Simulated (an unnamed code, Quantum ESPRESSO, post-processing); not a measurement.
# Thickness dependence of 1T-GeS2, part 2 of 2

Wanted: polarisability and band edges of 1T-GeS2, layer by layer.

Quantum ESPRESSO 7.5; plane-wave DFT, RPBE, GBRV ultrasoft pseudopotentials made under PBE; geometry by the unnamed code with PAW datasets.

So far. Step 7 (Bands along a path, 1 layer: no field): Along this path the valence top lies between Γ and M and the conduction bottom at M. Step 13 (Potential by pp.x, 2 layers): The slope in the vacuum is 0.100 eV/Å for an applied 0.10 V/Å, as it should be.

**14. Bands along a path, 2 layers: no field**

Contents of n2.f0.bands.in:

```
&control
  prefix = 'n2.f0.bands'
  outdir = './out'
  pseudo_dir = './pseudo'
  calculation = 'bands'
  tefield = .true.
  dipfield = .true.
/
&system
  ibrav = 0
  nat = 6
  ntyp = 2
  ecutwfc = 40
  ecutrho = 200
  input_dft = 'rpbe'
  occupations = 'smearing'
  smearing = 'fd'
  degauss = 0.004
  edir = 3
  emaxpos = 0.97
  eopreg = 0.04
  eamp = 0.0
  nbnd = 30
/
&electrons
  conv_thr = 1e-07
  mixing_beta = 0.4
  electron_maxstep = 120
  mixing_mode = 'local-TF'
/
ATOMIC_SPECIES
  S   32.0600  s_pbe_v1.4.uspp.F.UPF
  Ge  72.6300  ge_pbe_v1.4.uspp.F.UPF
CELL_PARAMETERS angstrom
  3.41493608189011 -0.00000000000000 -0.00000000000000
  -1.70746804094505 2.95742139921693 -0.00000000000000
  -0.00000000000000 -0.00000000000000 23.87770876400000
ATOMIC_POSITIONS crystal
  S   0.666666666667 0.333333333333 0.321248595456
  Ge  -0.000000000000 0.000000000000 0.379766379382
  S   0.333333333333 0.666666666667 0.438194697908
  S   0.666666666667 0.333333333333 0.561805330931
  Ge  0.000000000000 -0.000000000000 0.620233530684
  S   0.333333333333 0.666666666667 0.678751465640
K_POINTS crystal_b
4
  0.0000000000 0.0000000000 0.0000000000 12
  0.5000000000 0.0000000000 0.0000000000 12
  0.3333333333 0.3333333333 0.0000000000 12
  0.0000000000 0.0000000000 0.0000000000 1
```

Started as:

```bash
$ cp -r out/n2.f0.save out/n2.f0.bands.save
$ cp out/n2.f0.xml out/n2.f0.bands.xml
$ OMP_NUM_THREADS=1 mpirun -n 4 pw.x -nk 4 -in n2.f0.bands.in > n2.f0.bands.out
```

Hardware: 4 MPI ranks of Arm Neoverse V2, shared host.

This step gave:

| Quantity | Value |
| --- | --- |
| dipole along the normal | 2.08e-5 e·Å |
| valence top, on the run's zero | -0.001159 eV |
| conduction bottom, on the run's zero | 0.7675 eV |
| gap by band count | 0.7687 eV |

Band numbers count within the set of bands kept for display. Electronic bands along the path, in eV, zero at the highest filled level of the SCF mesh; v1 is the highest filled band, c1 the lowest empty one:

```
  point     v4     v3     v2     v1    c1    c2    c3    c4
      Γ  -0.25  -0.25  -0.20  -0.20  2.29  2.81  4.15  4.17
halfway  -1.27  -0.53  -0.23  -0.10  1.99  2.26  5.10  5.31
      M  -1.10  -0.87  -0.57  -0.41  0.77  0.93  4.76  4.96
halfway  -1.32  -1.13  -0.90  -0.66  1.79  1.88  5.80  5.83
      K  -1.32  -1.32  -0.77  -0.77  1.87  2.41  5.77  5.77
halfway  -1.27  -1.16  -0.72  -0.27  2.58  2.60  5.33  5.36
      Γ  -0.25  -0.25  -0.20  -0.20  2.29  2.81  4.15  4.17
```

Along this path the valence top lies between Γ and M and the conduction bottom at M.

**15. Polarisability from the dipole between 0 and 0.1 V/A, 2 layers**

Read from the output:

```
polarisability a cell      : 7.768 Å³
sheet polarisability 4πα/A : 9.665 Å
```

Change of the potential energy, second field less first against z:

| z (Å) | change of the potential energy, second field less first (eV) |
| --- | --- |
| 0 | -0.355 |
| 1 | -0.610 |
| 2 | -0.510 |
| 3 | -0.410 |
| 4 | -0.310 |
| 5 | -0.211 |
| 6 | -0.118 |
| 7 | -0.0583 |
| 8 | -0.0458 |
| 9 | -0.0414 |
| 10 | -0.0352 |
| 11 | -0.0284 |
| 12 | 0.00239 |
| 13 | 0.0301 |
| 14 | 0.0350 |
| 15 | 0.0428 |
| 16 | 0.0462 |
| 17 | 0.0629 |
| 18 | 0.130 |
| 19 | 0.224 |
| 20 | 0.324 |
| 21 | 0.424 |
| 22 | 0.524 |
| 23 | 0.624 |

**16. Relaxation with the unnamed code, 3 layers**

Level of this step: plane-wave DFT, PBE-D3(BJ), unnamed-code PAW (unnamed code).

System of this step: 1T-GeS2, 3 layers, AA stacking. The cell holds 9 atoms: 6 S and 3 Ge. Cell: a = 3.450 Å, b = 3.450 Å, c = 28.967 Å, α = 90.0°, β = 90.0°, γ = 120.0°. It derives from GeS2. Vacuum lies along c.

Contents of input.yaml:

```yaml
crystal:
  lattice:
    - [3.45, 0.0, 0.0]
    - [-1.725, 2.9877876431, 0.0]
    - [0.0, 0.0, 28.966563146]
  atoms:
    - { symbol: S, position: [0.6666666667, 0.3333333333, 0.2934417852] }
    - { symbol: Ge, position: [0.0, 0.0, 0.3243197042] }
    - { symbol: S, position: [0.3333333333, 0.6666666667, 0.3551976232] }
    - { symbol: S, position: [0.6666666667, 0.3333333333, 0.469122081] }
    - { symbol: Ge, position: [0.0, 0.0, 0.5] }
    - { symbol: S, position: [0.3333333333, 0.6666666667, 0.530877919] }
    - { symbol: S, position: [0.6666666667, 0.3333333333, 0.6448023768] }
    - { symbol: Ge, position: [0.0, 0.0, 0.6756802958] }
    - { symbol: S, position: [0.3333333333, 0.6666666667, 0.7065582148] }
kpoints:
  mp_grid: { grid: [12, 12, 1] }
hamiltonian:
  xc: pbe
  dispersion: d3bj
scf:
  occupations: { method: fermi_dirac, width: 0.05 }
  convergence: { dr2_threshold: 1.0e-08 }
efield:
  axis: 3
  dipole_correction: true
  ramp_position: 0.97
  ramp_width: 0.04
relax:
  f_tol: 0.01
  cell: { fix: [c, alpha, beta] }
output:
  write_potential: true
  write_density: true
  volumetric_format: npy
```

Started as:

```bash
$ dft run input.yaml --threads 4 --pin off --max-ram 8192MiB --backend cpu --events-out ev --progress --plain --runs-dir out
```

Run time: 61 s. Hardware: 4 threads; peak memory 0.75 GiB.

Relaxation path:

```
step  energy less that of the first step (eV)  largest force component (eV/Å)  pressure (GPa)  volume (Å³)
   1                                   0.0000                          6.2595           21.92       298.58
   2                                  -6.5765                          3.3208            7.96       311.40
   3                                  -9.0792                          1.3017            2.45       304.76
   4                                  -9.4329                          0.3742            0.71       294.32
   5                                  -9.5583                          0.1798            0.11       295.81
   6                                  -9.6151                          0.1121           -0.12       294.62
   7                                  -9.6336                          0.0172            0.08       292.81
   8                                  -9.6356                          0.0050            0.03       292.61
   9                                  -9.6360                          0.0013            0.00       292.48
 10*                                  -9.6356                          0.0013            0.00       292.48
```

Relaxation steps marked * repeat the geometry before them on a plane-wave basis chosen anew for their cell, so energy and pressure can jump there.

| cell as run | before | after | change |
| --- | --- | --- | --- |
| a (Å) | 3.450 | 3.415 | -1.0 % |
| b (Å) | 3.450 | 3.415 | -1.0 % |

The atoms that moved most (Å, along periodic axes as changes of fractional coordinates times the final cell, across vacuum about the mean position):

| atom | dx | dy | dz | length |
| --- | --- | --- | --- | --- |
| S1 | 0.000 | 0.000 | -1.173 | 1.173 |
| S9 | 0.000 | 0.000 | 1.173 | 1.173 |
| Ge2 | 0.000 | 0.000 | -0.669 | 0.669 |
| Ge8 | 0.000 | 0.000 | 0.669 | 0.669 |
| S6 | 0.000 | 0.000 | 0.501 | 0.501 |
| S4 | 0.000 | 0.000 | -0.501 | 0.501 |
| S3 | 0.000 | 0.000 | -0.168 | 0.168 |
| S7 | 0.000 | 0.000 | 0.168 | 0.168 |

Numbers from this step:

* free energy: -18301.6360 eV
* energy at zero smearing: -18301.6359 eV
* Fermi energy: 1.835 eV
* gap by band count: 0.6731 eV
* dipole along the normal: -5.49e-6 e·Å
* vacuum level at the upper face over a Fermi level inside the gap: 6.005 eV
* vacuum level at the lower face over a Fermi level inside the gap: 6.005 eV

**17. SCF with pw.x, 3 layers: no field**

Level of this step: plane-wave DFT, RPBE, GBRV ultrasoft pseudopotentials made under PBE (Quantum ESPRESSO 7.5). input_dft overrides the functional of the files.

Contents of n3.f0.in:

```
&control
  prefix = 'n3.f0'
  outdir = './out'
  pseudo_dir = './pseudo'
  calculation = 'scf'
  tprnfor = .true.
  tefield = .true.
  dipfield = .true.
/
&system
  ibrav = 0
  nat = 9
  ntyp = 2
  ecutwfc = 40
  ecutrho = 200
  input_dft = 'rpbe'
  occupations = 'smearing'
  smearing = 'fd'
  degauss = 0.004
  edir = 3
  emaxpos = 0.97
  eopreg = 0.04
  eamp = 0.0
  nbnd = 43
/
&electrons
  conv_thr = 1e-09
  mixing_beta = 0.4
  electron_maxstep = 120
  mixing_mode = 'plain'
/
ATOMIC_SPECIES
  S   32.0600  s_pbe_v1.4.uspp.F.UPF
  Ge  72.6300  ge_pbe_v1.4.uspp.F.UPF
CELL_PARAMETERS angstrom
  3.41454776072662 -0.00000000000000 -0.00000000000000
  -1.70727388036331 2.95708510322452 0.00000000000000
  -0.00000000000000 0.00000000000000 28.96656314600000
ATOMIC_POSITIONS crystal
  S   0.666666666667 0.333333333333 0.252953505641
  Ge  -0.000000000000 -0.000000000000 0.301207661401
  S   0.333333333333 0.666666666667 0.349387685393
  S   0.666666666667 0.333333333333 0.451841645402
  Ge  0.000000000000 0.000000000000 0.500007050108
  S   0.333333333333 0.666666666667 0.548172511586
  S   0.666666666667 0.333333333333 0.650605194561
  Ge  0.000000000000 0.000000000000 0.698785294267
  S   0.333333333333 0.666666666667 0.747039451641
K_POINTS automatic
  12 12 1 0 0 0
```

Started as:

```bash
$ OMP_NUM_THREADS=1 mpirun -n 4 pw.x -nk 4 -in n3.f0.in > n3.f0.out
```

Numbers from this step:

| Item | Value |
| --- | --- |
| free energy | -10696.4092 eV |
| energy at zero smearing | -10696.4092 eV |
| Fermi energy | 1.920 eV |
| dipole along the normal | 0 e·Å |
| valence top, on the run's zero | 1.506 eV |
| conduction bottom, on the run's zero | 2.278 eV |
| gap by band count | 0.7726 eV |

**18. Electrostatic potential, 3 layers**

Contents of n3.f0.pot.in:

```
&inputpp
  prefix = 'n3.f0'
  outdir = './out'
  filplot = 'n3.f0.pot.dat'
  plot_num = 11
/
```

Started as:

```bash
$ OMP_NUM_THREADS=1 mpirun -n 4 pp.x -in n3.f0.pot.in > n3.f0.pot.out
```

Read from the output:

* slope of the potential above: 8.64e-5 eV/Å
* upper vacuum line continued to the top atoms, over the valence top: 6.314 eV
* slope of the potential below: -3.41e-5 eV/Å
* lower vacuum line continued to the bottom atoms, over the valence top: 6.314 eV
* vacuum level at the upper face over the valence top of the mesh: 6.314 eV
* vacuum level at the lower face over the valence top of the mesh: 6.314 eV

**19. SCF with pw.x, 3 layers: field 0.1 V/Å**

n3.f1.in, as its differences from the input of step 17:

```diff
@@ -1,3 +1,3 @@
 &control
-  prefix = 'n3.f0'
+  prefix = 'n3.f1'
   outdir = './out'
@@ -22,3 +22,3 @@
   eopreg = 0.04
-  eamp = 0.0
+  eamp = 0.00194469
   nbnd = 43
@@ -30,2 +30,3 @@
   mixing_mode = 'plain'
+  startingpot = 'file'
 /
```

Started as:

```bash
$ cp -r out/n3.f0.save out/n3.f1.save
$ OMP_NUM_THREADS=1 mpirun -n 4 pw.x -nk 4 -in n3.f1.in > n3.f1.out
```

This step gave:

* free energy: -10696.4133 eV
* energy at zero smearing: -10696.4132 eV
* Fermi energy: 1.936 eV
* dipole along the normal: 0.08165 e·Å
* valence top, on the run's zero: 1.566 eV
* conduction bottom, on the run's zero: 2.245 eV
* gap by band count: 0.6790 eV

**20. Potential by pp.x, 3 layers**

Contents of n3.f1.pot.in:

```
&inputpp
  prefix = 'n3.f1'
  outdir = './out'
  filplot = 'n3.f1.pot.dat'
  plot_num = 11
/
```

Started as:

```bash
$ OMP_NUM_THREADS=1 mpirun -n 4 pp.x -in n3.f1.pot.in > n3.f1.pot.out
```

This step gave:

* slope of the potential above: 0.1001 eV/Å
* upper vacuum line continued to the top atoms, over the valence top: 6.252 eV
* slope of the potential below: 0.09996 eV/Å
* lower vacuum line continued to the bottom atoms, over the valence top: 6.284 eV

The slope in the vacuum is 0.100 eV/Å for an applied 0.10 V/Å, as it should be.

**21. Bands along a path, 3 layers: no field**

n3.f0.bands.in, as its differences from the input of step 19:

```diff
@@ -1,7 +1,6 @@
 &control
-  prefix = 'n3.f1'
+  prefix = 'n3.f0.bands'
   outdir = './out'
   pseudo_dir = './pseudo'
-  calculation = 'scf'
-  tprnfor = .true.
+  calculation = 'bands'
   tefield = .true.
@@ -22,3 +21,3 @@
   eopreg = 0.04
-  eamp = 0.00194469
+  eamp = 0.0
   nbnd = 43
@@ -26,7 +25,6 @@
 &electrons
-  conv_thr = 1e-09
+  conv_thr = 1e-07
   mixing_beta = 0.4
   electron_maxstep = 120
-  mixing_mode = 'plain'
-  startingpot = 'file'
+  mixing_mode = 'local-TF'
 /
@@ -49,3 +47,7 @@
   S   0.333333333333 0.666666666667 0.747039451641
-K_POINTS automatic
-  12 12 1 0 0 0
+K_POINTS crystal_b
+4
+  0.0000000000 0.0000000000 0.0000000000 12
+  0.5000000000 0.0000000000 0.0000000000 12
+  0.3333333333 0.3333333333 0.0000000000 12
+  0.0000000000 0.0000000000 0.0000000000 1
```

Started as:

```bash
$ cp -r out/n3.f0.save out/n3.f0.bands.save
$ cp out/n3.f0.xml out/n3.f0.bands.xml
$ OMP_NUM_THREADS=1 mpirun -n 4 pw.x -nk 4 -in n3.f0.bands.in > n3.f0.bands.out
```

This step gave:

| Item | Value |
| --- | --- |
| dipole along the normal | 0 e·Å |
| valence top, on the run's zero | 1.506 eV |
| conduction bottom, on the run's zero | 2.278 eV |
| gap by band count | 0.7726 eV |

Band numbers count within the set of bands kept for display. Electronic bands along the path, in eV, zero at the highest filled level of the SCF mesh; v1 is the highest filled band, c1 the lowest empty one:

| point | v4 | v3 | v2 | v1 | c1 | c2 | c3 | c4 |
| --- | --- | --- | --- | --- | --- | --- | --- | --- |
| Γ | -0.23 | -0.23 | -0.21 | -0.21 | 2.22 | 2.58 | 2.93 | 4.12 |
| halfway | -0.40 | -0.27 | -0.17 | -0.10 | 1.91 | 2.12 | 2.29 | 5.07 |
| M | -0.90 | -0.62 | -0.50 | -0.40 | 0.77 | 0.81 | 0.98 | 4.70 |
| halfway | -1.09 | -0.97 | -0.78 | -0.62 | 1.76 | 1.83 | 1.89 | 5.61 |
| K | -1.06 | -1.06 | -0.69 | -0.69 | 1.74 | 2.12 | 2.49 | 5.61 |
| halfway | -1.14 | -0.79 | -0.43 | -0.22 | 2.55 | 2.59 | 2.59 | 5.32 |
| Γ | -0.23 | -0.23 | -0.21 | -0.21 | 2.22 | 2.58 | 2.93 | 4.12 |

Along this path the valence top lies between Γ and M and the conduction bottom at M.

**22. Polarisability from the dipole between 0 and 0.1 V/A, 3 layers**

Read from the output:

```
change of slope in the vacuum : 0.09999 eV/Å
polarisability a cell         : 11.76 Å³
sheet polarisability 4πα/A    : 14.63 Å
```

Change of the potential energy, second field less first against z:

z (Å), change of the potential energy, second field less first (eV) and a bar from the least value:
```
        0     -0.358 ######
        1     -0.616 
        2     -0.516 ##
        3     -0.416 #####
        4     -0.316 #######
        5     -0.218 ##########
        6     -0.132 ############
        7     -0.091 #############
        8     -0.086 #############
        9     -0.078 #############
       10     -0.075 #############
       11     -0.062 #############
       12     -0.025 ##############
       13     -0.006 ###############
       14     -0.004 ###############
       15      0.004 ###############
       16      0.007 ###############
       17      0.027 ################
       18      0.062 ################
       19      0.075 #################
       20      0.078 #################
       21      0.086 #################
       22      0.091 #################
       23      0.134 ##################
       24      0.222 ####################
       25      0.320 #######################
       26      0.420 #########################
       27      0.520 ############################
       28      0.620 ##############################
```

**23. The series side by side**

All levels:

```csv
level,sheet polarisability (Å),gap without a field (eV),vacuum over the valence top of the mesh (eV)
1 layer,4.709,0.8345,6.415
2 layers,9.665,0.7687,6.322
3 layers,14.63,0.7726,6.314
```

**24. The arithmetic**

From 2 to 3 layers, over the growth of the distance between the outermost mean planes: (14.634 − 9.665) Å / 5.775 Å = 0.860 = 1 − 1/ε, so ε = 7.2.

**25. Summary of results**

```
4πα/A of 1 layer                         : 4.71 Å
gap along the path, 1 layer              : 0.83 eV
Kohn-Sham ionisation potential, 1 layer  : 6.41 eV
4πα/A of 2 layers                        : 9.67 Å
gap along the path, 2 layers             : 0.77 eV
Kohn-Sham ionisation potential, 2 layers : 6.32 eV
4πα/A of 3 layers                        : 14.63 Å
gap along the path, 3 layers             : 0.77 eV
Kohn-Sham ionisation potential, 3 layers : 6.31 eV
```

**Reading.** The sheet polarisability 4πα/A grows as 4.71, 9.67 and 14.63 Å for 1, 2 and 3 layers (RPBE, GBRV ultrasoft (made under PBE)). The last layer adds 5.77 Å between the outermost mean planes and 4.97 Å of 4πα/A; 1 − 1/ε = 0.860 gives ε = 7.2 along the normal for the stacked crystal at this spacing. The gap runs 0.83, 0.77 and 0.77 eV. The single layer was relaxed under plain PBE (a = 3.445 Å), the stacks with a dispersion correction (a = 3.415 Å for two layers), so the first step mixes stacking with a strain of -0.9 %. The nearest atoms of neighbouring layers lie 3.56 Å apart. With 1 − 1/ε so near one, ε is touchy: 0.1 Å more spacing would give ε = 6.5. One stacking was chosen. The ions are clamped in the field. Semilocal gaps are too small and shrink less with thickness than quasiparticle gaps, which also feel the screening by neighbours. Spin-orbit coupling is left out; depending on the atoms that carry the levels of interest, it can split and shift them by some tens of meV.

[Logs are printed without paths, hosts, clocks, repeated set-up lines and the standing remarks that a program may print on its own settings, such as how far it seeks lower states.]

[Hosts, paths, dates, database ids (printed as entryN), source tags and the programs' standing remarks are cut or masked in the printed files.]

[Maps of the electrostatic potential energy from the unnamed code leave out the sawtooth potential of an applied field or a dipole correction, so their vacuum need not be flat; planar profiles and work functions include it.]
